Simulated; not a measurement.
## Te2Mo (2H monolayer): G0W0 under other settings

A base run on Te2Mo (2H monolayer), then changed inputs.

Method: G0W0 on PBEsol, plane waves, PAW.

### 1. The structure

The cell holds 3 atoms: 1 Mo and 2 Te. Cell: a = 3.444 Å, b = 3.444 Å, c = 30.500 Å, α = 90.0°, β = 90.0°, γ = 120.0°. Vacuum lies along c.

The structure was relaxed with PBEsol-D3(BJ). The runs that relaxed it are not among those shown. Spin-orbit coupling is left out unless a step names it. The default PAW set here is soft_2. Its files were made with PBE. The Coulomb interaction is cut off across the vacuum.

### 2. The base run: 9×9×1 mesh, 416 empty bands, screening to 70 eV

G0W0 replaces the xc potential by the self-energy, built once from these orbitals. Only a window of levels is corrected, while the sums run over the empty bands that the input names.

Contents of input.yaml:

```yaml
crystal:
  lattice:
    - [3.444357272, 0.0, 0.0]
    - [-1.722178636, 2.9829008973, 0.0]
    - [0.0, 0.0, 30.5]
  atoms:
    - { symbol: Mo, position: [0.3333333333, 0.6666666667, 0.5] }
    - { symbol: Te, position: [0.6666666667, 0.3333333333, 0.5595307511] }
    - { symbol: Te, position: [0.6666666667, 0.3333333333, 0.4404692489] }
  periodic: [true, true, false]
kpoints:
  mp_grid: { grid: [9, 9, 1] }
hamiltonian:
  xc: pbesol
scf:
  occupations: { method: fixed }
  convergence: { dr2_threshold: 1.0e-10 }
gw:
  n_empty_bands: 416
  ecut_chi: 70.0
  qp_bands: [v2, c2]
  qp_kpoints: band_edges
  screening: { model: contour_deformation }
```

Run with:

```sh
> dft run input.yaml --threads 3 --pin off --max-ram 92160MiB --backend cuda --events-out ev --progress --plain --runs-dir out --devices 1 --max-vram 13GiB
```

Numbers of over 12 decimals in the logs are rounded to 6 here.

The program printed:

```text
GPUs: using 1 of 1 available (devices: 1).
Engine: dft, x86_64-unknown-linux-gnu
Pseudopotentials: kind: paw
Pseudopotential: Mo, paw, valence charge 14, recommended cutoff 420 eV (normal), Mo.paw
Pseudopotential: Te, paw, valence charge 16, recommended cutoff 420 eV (normal), Te.paw
Functional definition: PBEsol
  exchange = pbesol_x
  correlation = pbesol_c
device memory: the entry about to start is reckoned to put 1.8 GiB on a device that reports 29.8 GiB free (of which the cap on the GPU budget leaves the run 13.0 GiB)
GPU FFT provider: cuFFT
GPU libraries: cuBLAS 13.8.2, cuFFT 12.4.0, cuSOLVER 12.3.4
Crystal: 3 atoms, lattice volume = 313.362 Å³
Basis set: ecut = 420 eV, 6089 PW (Γ)
Bands: 28, of which v1, the nominal top of the filled ones, is band 23 counted from 1 (22 counted from 0)
Symmetry: 12 space group operations
Space group: P-6m2 (ITA 187), of the structure as read, at distance tolerance 6.8e-5 Å
k-points: 12 of 81 (time reversal used)
Non-local potential: Mo, projectors of the file, l = 0: 3, l = 1: 2, l = 2: 2, l = 3: 1
Non-local potential: Te, projectors of the file, l = 0: 2, l = 1: 2, l = 2: 2, l = 3: 2
PAW form: soft (Blöchl's): semilocal exchange-correlation on the pseudo side does not see the compensation charge
PAW frozen core: Mo, regenerated for the run's functional, and the local potential with it (the file was generated under x = pbe(κ = 0.804, μ = 0.219515), c = pbe(β = 0.066725))
PAW frozen core: Te, regenerated for the run's functional, and the local potential with it (the file was generated under x = pbe(κ = 0.804, μ = 0.219515), c = pbe(β = 0.066725))
PAW one-centre angular grid: Mo, 590 points (default); XC on 64 Gauss nodes
PAW one-centre angular grid: Te, 590 points (default); XC on 64 Gauss nodes
Initial density: superposition of atomic densities (neutral atoms: chi_scale 0, normalization atom), corrected by the library's trained network
Initial wavefunctions: pseudopotential atomic-orbital guess
GPU buffer pool allocated for 124416 grid points (all kernels)
GPU transforms: local potential and band sums: pruned to the plane-wave sphere, on 24×24×216
Functional: x = pbesol(κ = 0.804, μ = 0.123457), c = pbesol(β = 0.046)
SCF iter   1: F=—  HF=-18701.257738 eV  |F-HF|=—  |Δ(HF+E_count)|=         —  Δρ=2.88e-3  dr2=1.58e-2  ethr=1.77e-3  ⟨swp⟩=7.5  Hψ=1646  notcnv=0  defer=35
preconditioner: auto → Resta (q_TF=auto, 1.982 Å⁻¹)  ε∞=2.4  [insulator: Δε(μ)=1.334 eV  Ē_g=7.526 eV  n_scr=18 (ndim 8)  ℏωp=8.9 eV  f_vac=0.746  ε∞_Penn≈2.4  vacuum switching on, ρ_ref=4.1e-3 e/Å³]
SCF iter   2: F=—  HF=-18701.261272 eV  |F-HF|=—  |Δ(HF+E_count)|=   3.53e-3  Δρ=1.43e-3  dr2=5.56e-3  ethr=3.43e-5  ⟨swp⟩=3.8  Hψ=813  notcnv=0  defer=36
[...]
E_hartree    = 55285.241768
  E_xc         = -430.793627
  E_vxc        = -438.977837  (∫ρ·V_xc dr)
  E_paw        = -12314.449836  (= ΣΔE_a)
  E_vpaw       = -907.241689  (= ΣTr[D̂ρ^β])
  E_aug_tail   = -0.000315  (compensation charges beyond the density's cutoff)
  E_ewald      = 49343.492461
  E_core_change = 0.958930  (= ΣΔE_core)
  E_smearing   = -0.000000  (= −TS)
  E_closure    = -0.000000  (closes the sum)
  Σ components = -18701.262628   (vs F -18701.262628, Δ=0.00e0)
--- Band table (eV; the first three rows and the last of 12) ---
  k-point 0: bands = [... 19 lower, -6.4587, -5.6452, -5.6452, -5.5894, -1.4536 (-1.4536°), -1.4536 (-1.4536°), -1.1586, -1.1586, ... 1 higher]
  k-point 1: bands = [... 19 lower, -6.3016, -5.8788, -5.6051, -5.5806, -2.1561, -2.1473, -1.5567 (-1.5567°), -1.3282, ... 1 higher]
  k-point 2: bands = [... 19 lower, -6.3838, -5.9880, -5.8796, -5.7269, -3.2616, -2.5790, -2.3196, -1.1237, ... 1 higher]
  k-point 11: bands = [... 19 lower, -8.0621, -7.8258, -6.7348, -4.8854, -3.5641, -3.1097, -2.1100, -0.4687, ... 1 higher]
  ° read free of the cell's end (the report's vacuum.weakly_bound_levels)
--- G₀W₀: contour deformation, 7 samples at zero and on the imaginary axis and 2 off it, 81 q-points, 416 empty bands' worth ---
  eigenvalues of the whole cell's RPA ε∞ on this k-mesh (on a slab, of 1 + 4πα/V) = 1.1997, 5.1622, 5.1622; static W/v taken at q = 0 is 0.400922
  gw.qp_kpoints: band_edges: 10 of 12 stored k-points solved, in 1 pass; an edge of the gap read off the rows below is read off those points alone
    valence top: of the k-points left out ik 5 came nearest to being solved in a further pass, in band 23 (counted from 1, as in the quasiparticle table): it holds the edge there only if its correction is more favourable than any solved in that band by at least 0.646 eV; those differ by 0.257 eV
    conduction bottom: of the k-points left out ik 5 came nearest to being solved in a further pass, in band 24 (counted from 1, as in the quasiparticle table): it holds the edge there only if its correction is more favourable than any solved in that band by at least 0.503 eV; those differ by 0.224 eV
    ik  band        ε_KS         Σx   Σc(E_QP)       V_xc       Z   E_QP_lin       E_QP  E_QP is
     1    22     -5.6051   -17.9360     1.0639   -16.8284  0.7220    -5.6488    -5.6488  root
     1    23     -5.5806   -17.9902     0.8721   -17.1700  0.6993    -5.5288    -5.5286  root
     1    24     -2.1561   -12.2808    -3.8601   -16.6611  0.6894    -1.6266    -1.6359  root
     1    25     -2.1473   -12.8814    -3.7379   -17.2351  0.7170    -1.5120    -1.5315  root
     2    22     -5.8796   -19.0606     1.3343   -17.8038  0.6910    -5.8023    -5.8020  root
     2    23     -5.7269   -18.3478     0.9634   -17.4635  0.6954    -5.6479    -5.6477  root
     2    24     -3.2616   -12.6651    -3.6086   -16.8468  0.7128    -2.6744    -2.6884  root
     2    25     -2.5790   -13.4254    -3.7637   -17.8769  0.7208    -1.8700    -1.8913  root
[...]
11    22     -6.7348   -18.4373     1.9519   -16.3387  0.6901    -6.8827    -6.8815  root
    11    23     -4.8854   -18.0851     0.3003   -17.9321  0.7010    -4.7387    -4.7382  root
    11    24     -3.5641   -15.3242    -3.7818   -19.8187  0.6954    -2.8308    -2.8514  root
    11    25     -3.1097   -12.9047    -3.6755   -17.2361  0.7197    -2.4369    -2.4538  root
[key lines of the parts left out:]
SCF converged after 10 iterations
Free energy (F): -18701.262628 eV
Fermi energy:    -4.885409 eV
```

The job ended after 1.8 min (1 × NVIDIA H100 80GB HBM3 (shared by 6 runs) with 3 threads of AMD EPYC 7R13 (Zen 3), shared host; peak memory 2.2 GiB).

Numbers from this step:

| Item | Value |
| --- | --- |
| bands summed | 439 |
| plane waves in the screening matrix | 431 |
| q-points in the mesh | 81 |
| G0W0 gap on the mesh | 1.747 eV |
| k of the valence top | 0.3333, 0.3333, 0 |
| k of the conduction bottom | 0.1111, 0.2222, 0 |
| starting gap on the mesh | 1.310 eV |
| Z at the valence top | 0.7010 |
| Z at the conduction bottom | 0.7145 |
| least direct G0W0 gap on the computed points | 1.887 eV |

The gap on the mesh goes from 1.31 eV to 1.75 eV, a correction of +0.44 eV. Between the two edge states, bare exchange in place of the xc potential would open the gap by 4.18 eV, and correlation takes back 3.74 eV.

### 3. Variant: fewer bands

input.yaml, the sections that differ from step 2:

```yaml
kpoints:
  mp_grid: { grid: [6, 6, 1] }
scf:
  occupations: { method: fixed }
gw:
  n_empty_bands: 355
  ecut_chi: 100
  qp_bands: [v2, c2]
  qp_kpoints: band_edges
  screening: { model: contour_deformation }
# crystal, hamiltonian: as in step 2
```

The program printed:

```text
GPUs: using 1 of 1 available (devices: 1).
[...]
GPU FFT provider: cuFFT
GPU libraries: cuBLAS 13.8.2, cuFFT 12.4.0, cuSOLVER 12.3.4
Crystal: 3 atoms, lattice volume = 313.362 Å³
Basis set: ecut = 420 eV, 6089 PW (Γ)
Bands: 28, of which v1, the nominal top of the filled ones, is band 23 counted from 1 (22 counted from 0)
[... 1 set-up line as in the run before ...]
[...]
k-points: 7 of 36 (time reversal used)
[...]
GPU buffer pool allocated for 124416 grid points (all kernels)
[...]
SCF iter   1: F=—  HF=-18701.256326 eV  |F-HF|=—  |Δ(HF+E_count)|=         —  Δρ=2.89e-3  dr2=1.59e-2  ethr=1.77e-3  ⟨swp⟩=7.4  Hψ=971  notcnv=0  defer=20
[...]
SCF iter   8: F=-18701.261104 eV  HF=-18701.261104 eV  |F-HF|=7.87e-9  |Δ(HF+E_count)|=   2.06e-7  Δρ=1.49e-6  dr2=5.72e-9  ethr=2.17e-10  ⟨swp⟩=19.0  Hψ=1220  notcnv=0
SCF 1 converged in 8 iterations: F = -18701.261104 eV  dr2 = 5.72e-9
[...]
NSCF: frozen V_eff on 7 k-points
[...]
G₀W₀ screening: q 1/7
[... further progress lines ...]
SCF converged after 8 iterations
Free energy (F): -18701.261104 eV
[...]
Internal energy: -18701.261104 eV  (E = F + TS)
E sigma→0 (E₀):  -18701.261104 eV
Fermi energy:    -4.884534 eV
[...]
--- Band table (eV; the first three rows and the last of 7) ---
  k-point 0: bands = [... 19 lower, -6.4580, -5.6464, -5.6464, -5.5907, -1.4550 (-1.4550°), -1.4550 (-1.4550°), -1.1594, -1.1594, ... 1 higher]
  k-point 1: bands = [... 19 lower, -6.1196, -6.1159, -5.7215, -5.6161, -2.8123, -2.5088, -1.9334, -1.2208, ... 1 higher]
  k-point 2: bands = [... 19 lower, -6.8621, -6.4921, -5.9763, -5.3592, -3.4017, -2.9352, -2.1090, -1.0187, ... 1 higher]
  k-point 6: bands = [... 19 lower, -8.0637, -7.8259, -6.7356, -4.8845, -3.5651, -3.1109, -2.1092, -0.4697, ... 1 higher]
  ° read free of the cell's end (the report's vacuum.weakly_bound_levels)
[...]
0    22     -5.6464   -19.9186     0.9369   -19.1953  0.7058    -5.4342    -5.4328  root
     0    23     -5.5907   -17.7881     0.9299   -16.9322  0.6961    -5.5169    -5.5167  root
     0    24     -1.4550   -12.5834    -3.8979   -17.0273  0.6978    -0.8903    -0.9089  root
     0    25     -1.4550   -12.5834    -3.8979   -17.0273  0.6978    -0.8903    -0.9089  root
     1    22     -5.7215   -16.5719     1.2843   -15.0886  0.7267    -5.9219    -5.9205  root
     1    23     -5.6161   -18.2185     0.9394   -17.3838  0.6944    -5.5118    -5.5114  root
     1    24     -2.8123   -12.4131    -3.6848   -16.6485  0.7072    -2.2448    -2.2617  root
     1    25     -2.5088   -13.2563    -3.7512   -17.6866  0.7181    -1.8064    -1.8297  root
[...]
6    22     -6.7356   -18.4274     1.9545   -16.3387  0.6877    -6.8708    -6.8698  root
     6    23     -4.8845   -18.1471     0.3937   -17.9318  0.6966    -4.7070    -4.7062  root
     6    24     -3.5651   -15.2610    -3.8165   -19.8194  0.6902    -2.7984    -2.8233  root
     6    25     -3.1109   -12.9037    -3.6549   -17.2359  0.7166    -2.4141    -2.4336  root
```

It took 34 s on 1 × NVIDIA H100 80GB HBM3 (shared by 6 runs) with 3 threads; peak memory 2 GiB.

Against the base:

| setting | base | variant |
| --- | --- | --- |
| mesh | 9×9×1 | 6×6×1 |
| empty bands | 416 | 355 |
| screening cutoff (eV) | 70.0 | 100 |

```csv
quantity,variant,base
starting gap on the mesh,1.271,1.310
G0W0 gap on the mesh,1.681,1.747
least direct G0W0 gap on the computed points,1.883,1.887
Z at the valence top,0.697,0.701
Z at the conduction bottom,0.713,0.715
```

### 4. Results

* base: 1.75 eV, 1.8 min
* fewer bands: 1.68 eV, 34 s

In words: Fewer bands: the gap moves by −0.07 eV and the time by a factor of 0.31; such settings are too crude to quote. The variant differs from the base in mesh, empty bands and screening cutoff together, so the change can't be laid to one of them. All runs here use a coarse mesh and modest cutoffs; they test settings and are not final values. The mesh in the plane is coarse for a sheet; gap and any exciton binding can still move on denser ones. The many-body steps are scalar-relativistic: spin-orbit coupling is not in them.

[Paths, hosts, dates, memory and timing lines, banners, echoed tables and standing remarks are left out of the program output.]

[Logs are printed without paths, hosts, clocks, repeated set-up lines and the standing remarks that a program may print on its own settings, such as how far it seeks lower states.]

[Runs of the session that timed out or met a known fault of the program may be left out.]

[Cells called generated may have been cut or substituted from an entry of the Crystallography Open Database or the Materials Project.]

[Hosts, paths, dates, database ids (printed as entryN), source tags and the programs' standing remarks are cut or masked in the printed files.]
